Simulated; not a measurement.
# ZnGaAsSe: gaps of superlattices, part 2 of 3

How does the period move the gap in ZnGaAsSe, and do the levels of theory agree on it?

LDA, HSE06 and G0W0, plane waves, PAW. Known limits of the many-body steps: not at the basis limit; mesh may overstate the screening; no spin-orbit coupling; coarse k mesh.

So far. Step 4 (ZnGaAsSe, (ZnSe)1(GaAs)1 along [110]: HSE06): The gap stands +0.95 eV against LDA. Step 5 (ZnGaAsSe, (ZnSe)1(GaAs)1 along [110]: LDA+SOC): The gap stands −0.04 eV against LDA.

The structure was built from a prototype and need not be the compound's stable phase.

## (6) ZnGaAsSe, (ZnSe)2(GaAs)2 along [110]: LDA

This step: DFT, LDA, plane waves, PAW; PAW set soft_1.

The input, input.yaml:

```yaml
crystal:
  lattice:
    - [3.9474902952, 0.0, 0.0]
    - [0.0, 5.5868517694, -4.51859e-05]
    - [0.0, -6.39026e-05, 7.9126619989]
  atoms:
    - { symbol: Zn, position: [0.0, 0.0023672266, 0.1195904143] }
    - { symbol: Se, position: [0.5, 0.2571568291, 0.1268947761] }
    - { symbol: Zn, position: [0.5, 0.502451276, 0.3810019421] }
    - { symbol: Se, position: [0.0, 0.7571750572, 0.3737341207] }
    - { symbol: Ga, position: [0.0, -0.0029357275, 0.6338802184] }
    - { symbol: As, position: [0.5, 0.243410186, 0.6207921976] }
    - { symbol: Ga, position: [0.5, 0.497005228, 0.8667685956] }
    - { symbol: As, position: [0.0, 0.7433699246, 0.87979328] }
kpoints:
  mp_grid: { grid: [6, 4, 4] }
  band_path:
    path:
      - [0.0, 0.0, 0.0]
      - [-0.5, 0.0, 0.0]
      - [-0.5, 0.0, 0.5]
      - [0.0, 0.0, 0.5]
      - [0.0, 0.0, 0.0]
      - [0.0, -0.5, 0.5]
      - [-0.5, -0.5, 0.5]
      - [-0.5, 0.0, 0.0]
      - [-0.5, -0.5, 0.0]
      - [0.0, -0.5, 0.0]
      - [0.0, 0.0, 0.0]
    npoints: 10
hamiltonian:
  xc: lda
  pseudopotentials: { kind: paw, paw: { folder: soft_1 }, xc_functional: pbe }
scf:
  occupations: { method: fermi_dirac, width: 0.02 }
  n_extra_bands: 6
output:
  eigenvalues: true
  write_density: true
  write_potential: true
  elf: true
  volumetric_format: npy
```

Command:

```
$ dft run input.yaml --threads 4 --pin off --max-ram 17510MiB --backend cpu --events-out ev --progress --plain --runs-dir out
```

Numbers of over 12 decimals in the logs are rounded to 6 here.

The program printed:

```text
[...]
Crystal: 8 atoms, lattice volume = 174.506 Å³
Basis set: ecut = 420 eV, 3409 PW (Γ)
Bands: 62, of which v1, the nominal top of the filled ones, is band 56 counted from 1 (55 counted from 0)
Symmetry: 2 space group operations
[...]
k-points: 40 of 96 (time reversal used)
[...]
--- Band table (eV; the first three rows and the last of 40) ---
  k-point 0: bands = [... 52 lower, 6.3399, 7.4253, 7.4396, 7.5514, 8.3428, 9.3641, 9.7294, 10.7707, ... 2 higher]
  k-point 1: bands = [... 52 lower, 6.2072, 6.7078, 7.0973, 7.5277, 9.3345, 9.5787, 10.4421, 10.5888, ... 2 higher]
  k-point 2: bands = [... 52 lower, 5.9945, 6.4425, 6.9004, 7.4950, 9.7093, 9.9622, 10.3892, 10.4712, ... 2 higher]
  k-point 39: bands = [... 52 lower, 5.4308, 5.4309, 5.8457, 5.8461, 10.7403, 10.7405, 11.4071, 11.4071, ... 2 higher]
[key lines of the parts left out:]
SCF converged after 11 iterations
Free energy (F): -34224.153442 eV
Fermi energy:    7.952281 eV
```

Run time: 36 s. Hardware: 4 threads of Arm Neoverse V1, shared host; peak memory 1.1 GiB; 2.4 min of CPU time.

This step gave:

- gap: 0.7914 eV
- valence top at: Γ
- conduction bottom at: Γ
- least direct gap: 0.7914 eV

The gap is direct, at Γ.

It takes space group Pmn2_1 (No. 31, orthorhombic). Conventional cell: a = 3.947 Å, b = 7.913 Å, c = 5.587 Å, α = 90.00°, β = 90.00°, γ = 90.00°. Nearest to Zn lie 1 As at 2.39 Å and 3 Se at 2.43 Å. Nearest to Se lie 3 Zn at 2.43 Å and 1 Ga at 2.46 Å. Nearest to Ga lie 3 As at 2.41 Å and 1 Se at 2.46 Å. As has 1 Zn at 2.39 Å and 3 Ga at 2.41 Å nearest. It derives from ZnSe. Farther neighbours and most contacts between anions are not listed.

The structure was relaxed with LDA.

## (7) ZnGaAsSe, (ZnSe)2(GaAs)2 along [110]: G0W0

This step: G0W0 on LDA, plane waves, PAW; PAW set soft_1.

input.yaml, the sections that differ from step 6:

```yaml
kpoints:
  mp_grid: { grid: [4, 4, 2] }
scf:
  occupations: { method: fixed }
gw:
  n_empty_bands: 338
  ecut_chi: 90.0
  qp_bands: [v2, c2]
  qp_kpoints: band_edges
  screening: { model: contour_deformation }
# crystal, hamiltonian: as in step 6
# output: removed
```

The program printed:

```text
[...]
Crystal: 8 atoms, lattice volume = 174.506 Å³
Basis set: ecut = 420 eV, 3409 PW (Γ)
Bands: 68, of which v1, the nominal top of the filled ones, is band 56 counted from 1 (55 counted from 0)
Symmetry: 2 space group operations
[...]
k-points: 18 of 32 (time reversal used)
[...]
3    55      6.9276   -17.9995     1.5644   -16.2087  0.7526     6.6993     6.7012  root
[...]
16    55      6.4518   -18.1177     1.9434   -15.8931  0.7460     6.1673     6.1705  root
    16    56      6.4521   -18.1179     1.9433   -15.8934  0.7460     6.1676     6.1709  root
    16    57      9.0873    -9.6439    -3.8671   -14.1275  0.7699     9.7290     9.7039  root
    16    58      9.0873    -9.6439    -3.8671   -14.1275  0.7699     9.7290     9.7039  root
[key lines of the parts left out:]
SCF converged after 11 iterations
Free energy (F): -34223.980125 eV
Fermi energy:    7.568811 eV
```

Elapsed: 8.3 min, on 4 threads; peak memory 2.7 GiB.

This step gave:

- bands summed: 394
- RPA ε∞ on this mesh (eigenvalues): 19.13, 22.09, 26.94
- plane waves in the screening matrix: 335
- G0W0 gap on the mesh: 1.762 eV
- k of the valence top: 0, 0, 0
- k of the conduction bottom: 0, 0, 0
- starting gap on the mesh: 0.7811 eV
- least direct G0W0 gap on the computed points: 1.762 eV

The gap on the mesh goes from 0.78 eV to 1.76 eV, a correction of +0.98 eV. The program marks an edge row as in doubt. Between the two edge states, bare exchange in place of the xc potential would open the gap by 6.37 eV, and correlation takes back 5.38 eV.

## (8) ZnGaAsSe, (ZnSe)2(GaAs)2 along [110]: HSE06

This step: DFT, HSE06, plane waves, PAW; PAW set soft_1.

input.yaml: that of step 7 with these lines changed.

```diff
@@ -16,12 +16,24 @@
   mp_grid: { grid: [4, 4, 2] }
+  band_path:
+    path:
+      - [0.0, 0.0, 0.0]
+      - [-0.5, 0.0, 0.0]
+      - [-0.5, 0.0, 0.5]
+      - [0.0, 0.0, 0.5]
+      - [0.0, -0.5, 0.5]
+      - [-0.5, -0.5, 0.5]
+      - [-0.5, -0.5, 0.0]
+      - [0.0, -0.5, 0.0]
+    npoints: 1
 hamiltonian:
-  xc: lda
-  pseudopotentials: { kind: paw, paw: { folder: soft_1 }, xc_functional: pbe }
+  xc: hse06
+  pseudopotentials: { kind: paw, paw: { folder: soft_1 } }
 scf:
   occupations: { method: fixed }
-gw:
-  n_empty_bands: 338
-  ecut_chi: 90.0
-  qp_bands: [v2, c2]
-  qp_kpoints: band_edges
-  screening: { model: contour_deformation }
+  n_extra_bands: 6
+output:
+  eigenvalues: true
+  write_density: true
+  write_potential: true
+  elf: true
+  volumetric_format: npy
```

The program printed:

```text
[...]
Crystal: 8 atoms, lattice volume = 174.506 Å³
Basis set: ecut = 420 eV, 3409 PW (Γ)
Bands: 62, of which v1, the nominal top of the filled ones, is band 56 counted from 1 (55 counted from 0)
Symmetry: 2 space group operations
[...]
k-points: 18 of 32 (time reversal used)
[...]
SCF iter   1: F=—  HF=-34860.452193 eV  |F-HF|=—  |Δ(HF+E_count)|=         —  Δρ=5.81e-2  dr2=9.92e0  ethr=1.00e-1  ⟨swp⟩=5.6  Hψ=3211  notcnv=0
[...]
Fermi energy:    7.392646 eV
[...]
--- Band table (eV; the first three rows and the last of 18) ---
  k-point 0: bands = [... 52 lower, 6.0744, 7.2466, 7.2484, 7.3926, 9.4197, 10.0232, 10.4738, 11.6633, ... 2 higher]
  k-point 1: bands = [... 52 lower, 5.6845, 6.2906, 6.6104, 7.3547, 10.4213, 10.8681, 11.2464, 11.4886, ... 2 higher]
  k-point 2: bands = [... 52 lower, 5.7993, 6.1247, 6.7492, 6.8728, 10.0813, 10.6874, 10.8981, 11.1471, ... 2 higher]
  k-point 17: bands = [... 52 lower, 5.0815, 5.0816, 5.5955, 5.5960, 11.6027, 11.6029, 12.3976, 12.3976, ... 2 higher]
[key lines of the parts left out:]
Free energy (F): -34865.141907 eV
```

Elapsed: 2.9 min, on 4 threads; peak memory 4.3 GiB.

This step gave:

| Property | Result |
| --- | --- |
| gap | 2.027 eV |
| valence top at | Γ |
| conduction bottom at | Γ |
| least direct gap | 2.027 eV |

The gap stands +1.24 eV against LDA.

## (9) ZnGaAsSe, (ZnSe)2(GaAs)2 along [110]: LDA+SOC

This step: DFT, LDA with spin-orbit coupling, plane waves, PAW; PAW set soft_1.

input.yaml: that of step 8 with these lines changed.

```diff
@@ -15,3 +15,3 @@
 kpoints:
-  mp_grid: { grid: [4, 4, 2] }
+  mp_grid: { grid: [6, 4, 4] }
   band_path:
@@ -28,12 +28,11 @@
 hamiltonian:
-  xc: hse06
-  pseudopotentials: { kind: paw, paw: { folder: soft_1 } }
+  xc: lda
+  pseudopotentials: { kind: paw_fr, paw: { folder: soft_1 }, xc_functional: pbe }
 scf:
-  occupations: { method: fixed }
-  n_extra_bands: 6
+  occupations: { method: fermi_dirac, width: 0.02 }
+  n_extra_bands: 12
+magnetization:
+  noncollinear: true
+  spin_orbit: true
 output:
   eigenvalues: true
-  write_density: true
-  write_potential: true
-  elf: true
-  volumetric_format: npy
```

The program printed:

```text
[...]
Crystal: 8 atoms, lattice volume = 174.506 Å³
Basis set: ecut = 420 eV, 3409 PW (Γ)
Bands: 124, of which v1, the nominal top of the filled ones, is band 112 counted from 1 (111 counted from 0)
Symmetry: 2 space group operations + 2 with time reversal
[...]
k-points: 40 of 96 (time reversal used)
Projection manifold: j_resolved (fully-relativistic pseudo-atomic orbitals)
[...]
k-point 0: bands = [... 108 lower, 7.5534, 7.5534, 7.6330, 7.6330, 8.3447, 8.3447, 9.3640, 9.3640, ... 8 higher]
  k-point 1: bands = [... 108 lower, 7.0584, 7.1065, 7.5511, 7.5531, 9.3258, 9.3510, 9.5750, 9.5818, ... 8 higher]
  k-point 2: bands = [... 108 lower, 6.9101, 6.9101, 7.5009, 7.5009, 9.7085, 9.7085, 9.9614, 9.9614, ... 8 higher]
  k-point 39: bands = [... 108 lower, 5.8466, 5.8466, 5.8496, 5.8496, 10.7251, 10.7251, 10.7475, 10.7475, ... 8 higher]
[key lines of the parts left out:]
SCF converged after 11 iterations
Magnetization: |M| = 0.0000 μB,  M = (+0.0000, +0.0000, +0.0000) μB
Free energy (F): -34224.961325 eV
Fermi energy:    7.989381 eV
```

Run time: 2.4 min. Hardware: 4 threads; peak memory 2.8 GiB; 9.5 min of CPU time.

This step gave:

```
gap                  : 0.7118 eV
valence top at       : Γ
conduction bottom at : Γ
least direct gap     : 0.7118 eV
```

The gap stands −0.08 eV against LDA.

## (10) ZnGaAsSe, (ZnSe)3(GaAs)3 along [110]: LDA

This step: DFT, LDA, plane waves, PAW; PAW set soft_1.

The input, input.yaml:

```yaml
crystal:
  lattice:
    - [3.9499127677, 0.0, 0.0]
    - [0.0, 5.5756194992, 2.83483e-05]
    - [0.0, 6.0136e-05, 11.8804567394]
  atoms:
    - { symbol: Zn, position: [0.0, 0.0012620923, 0.0804974202] }
    - { symbol: Se, position: [0.5, 0.2565596118, 0.0857186366] }
    - { symbol: Zn, position: [0.5, 0.5153802464, 0.2504292684] }
    - { symbol: Se, position: [0.0, 0.7631796976, 0.2503983698] }
    - { symbol: Zn, position: [0.0, 0.0013416912, 0.4202674409] }
    - { symbol: Se, position: [0.5, 0.256575717, 0.4151300448] }
    - { symbol: Ga, position: [0.5, 0.4993820867, 0.588615233] }
    - { symbol: As, position: [0.0, 0.7454901606, 0.5805019589] }
    - { symbol: Ga, position: [0.0, -0.0180767454, 0.7503856781] }
    - { symbol: As, position: [0.5, 0.2341053715, 0.7504278384] }
    - { symbol: Ga, position: [0.5, 0.4993304414, 0.9122698001] }
    - { symbol: As, position: [0.0, 0.7454696288, 0.9202694004] }
kpoints:
  mp_grid: { grid: [6, 4, 2] }
  band_path:
    path:
      - [0.0, 0.0, 0.0]
      - [-0.5, 0.0, 0.0]
      - [-0.5, 0.0, 0.5]
      - [0.0, 0.0, 0.5]
      - [0.0, 0.0, 0.0]
      - [0.0, -0.5, 0.5]
      - [-0.5, -0.5, 0.5]
      - [-0.5, 0.0, 0.0]
      - [-0.5, -0.5, 0.0]
      - [0.0, -0.5, 0.0]
      - [0.0, 0.0, 0.0]
    npoints: 10
hamiltonian:
  xc: lda
  pseudopotentials: { kind: paw, paw: { folder: soft_1 }, xc_functional: pbe }
scf:
  occupations: { method: fermi_dirac, width: 0.02 }
  n_extra_bands: 8
output:
  eigenvalues: true
  write_density: true
  write_potential: true
  elf: true
  volumetric_format: npy
```

The program printed:

```text
[...]
Crystal: 12 atoms, lattice volume = 261.646 Å³
Basis set: ecut = 420 eV, 5133 PW (Γ)
Bands: 92, of which v1, the nominal top of the filled ones, is band 84 counted from 1 (83 counted from 0)
Symmetry: 2 space group operations
[...]
k-points: 24 of 48 (time reversal used)
[...]
--- Band table (eV; the first three rows and the last of 24) ---
  k-point 0: bands = [... 80 lower, 7.0047, 7.4594, 7.4789, 7.6526, 8.3063, 9.3463, 9.7422, 10.1579, ... 4 higher]
  k-point 1: bands = [... 80 lower, 6.6448, 7.0784, 7.1336, 7.6534, 9.4653, 9.5481, 9.7815, 10.0011, ... 4 higher]
  k-point 2: bands = [... 80 lower, 6.4963, 6.8165, 7.0483, 7.1260, 9.3785, 9.4587, 9.4711, 10.0171, ... 4 higher]
  k-point 23: bands = [... 80 lower, 5.7434, 6.0305, 6.0453, 6.4165, 9.7112, 10.3198, 10.4166, 10.9125, ... 4 higher]
[key lines of the parts left out:]
SCF converged after 13 iterations
Free energy (F): -51336.275128 eV
Fermi energy:    7.986613 eV
```

The job ended after 66 s (4 threads; peak memory 1.8 GiB).

This step gave:

```
gap                  : 0.6529 eV
valence top at       : B
conduction bottom at : Γ
least direct gap     : 0.6538 eV
```

The gap is indirect, with the least direct gap 0.001 eV higher.

The cell holds 12 atoms: 3 Zn, 3 Se, 3 Ga and 3 As. Cell: a = 3.950 Å, b = 5.576 Å, c = 11.880 Å, α = 90.0°, β = 90.0°, γ = 90.0°. It derives from ZnSe. Regions: ZnSe, 6 atoms (3 Zn and 3 Se); GaAs, 6 atoms (3 Ga and 3 As). The structure's axis is c.

The structure was relaxed with LDA.

## (11) ZnGaAsSe, (ZnSe)3(GaAs)3 along [110]: HSE06

This step: DFT, HSE06, plane waves, PAW; PAW set soft_1.

input.yaml: that of step 10 with these lines changed.

```diff
@@ -19,3 +19,3 @@
 kpoints:
-  mp_grid: { grid: [6, 4, 2] }
+  mp_grid: { grid: [4, 4, 2] }
   band_path:
@@ -26,15 +26,12 @@
       - [0.0, 0.0, 0.5]
-      - [0.0, 0.0, 0.0]
       - [0.0, -0.5, 0.5]
       - [-0.5, -0.5, 0.5]
-      - [-0.5, 0.0, 0.0]
       - [-0.5, -0.5, 0.0]
       - [0.0, -0.5, 0.0]
-      - [0.0, 0.0, 0.0]
-    npoints: 10
+    npoints: 1
 hamiltonian:
-  xc: lda
-  pseudopotentials: { kind: paw, paw: { folder: soft_1 }, xc_functional: pbe }
+  xc: hse06
+  pseudopotentials: { kind: paw, paw: { folder: soft_1 } }
 scf:
-  occupations: { method: fermi_dirac, width: 0.02 }
+  occupations: { method: fixed }
   n_extra_bands: 8
@@ -42,5 +39 @@
   eigenvalues: true
-  write_density: true
-  write_potential: true
-  elf: true
-  volumetric_format: npy
```

The program printed:

```text
[...]
Crystal: 12 atoms, lattice volume = 261.646 Å³
Basis set: ecut = 420 eV, 5133 PW (Γ)
Bands: 92, of which v1, the nominal top of the filled ones, is band 84 counted from 1 (83 counted from 0)
Symmetry: 2 space group operations
[...]
k-points: 18 of 32 (time reversal used)
[...]
SCF iter   1: F=—  HF=-52292.546556 eV  |F-HF|=—  |Δ(HF+E_count)|=         —  Δρ=5.85e-2  dr2=4.14e1  ethr=1.00e-1  ⟨swp⟩=5.6  Hψ=4692  notcnv=0
[...]
Fermi energy:    7.520894 eV
[...]
--- Band table (eV; the first three rows and the last of 18) ---
  k-point 0: bands = [... 80 lower, 6.7886, 7.2941, 7.2958, 7.5164, 9.3476, 10.0036, 10.4830, 10.9499, ... 4 higher]
  k-point 1: bands = [... 80 lower, 6.3723, 6.8849, 6.9521, 7.5209, 10.1720, 10.4488, 10.6628, 10.8120, ... 4 higher]
  k-point 2: bands = [... 80 lower, 6.3015, 6.5991, 6.8705, 6.9711, 10.0811, 10.3276, 10.3587, 10.8514, ... 4 higher]
  k-point 17: bands = [... 80 lower, 5.4602, 5.7372, 5.7867, 6.2074, 10.5308, 11.2382, 11.2900, 11.8824, ... 4 higher]
[key lines of the parts left out:]
Free energy (F): -52297.885787 eV
```

The job ended after 7.6 min (4 threads; peak memory 8.1 GiB; 29 min of CPU time).

This step gave:

- gap: 1.827 eV
- valence top at: B
- conduction bottom at: Γ
- least direct gap: 1.831 eV

The gap stands +1.17 eV against LDA.

[end of part 2 of 3]

[Paths, hosts, dates, memory and timing lines, banners, echoed tables and standing remarks are left out of the program output.]

[Logs are printed without paths, hosts, clocks, repeated set-up lines and the standing remarks that a program may print on its own settings, such as how far it seeks lower states.]

[Runs of the session that timed out or met a known fault of the program may be left out.]

[Cells called generated may have been cut or substituted from an entry of the Crystallography Open Database or the Materials Project.]

[Hosts, paths, dates, database ids (printed as entryN), source tags and the programs' standing remarks are cut or masked in the printed files.]
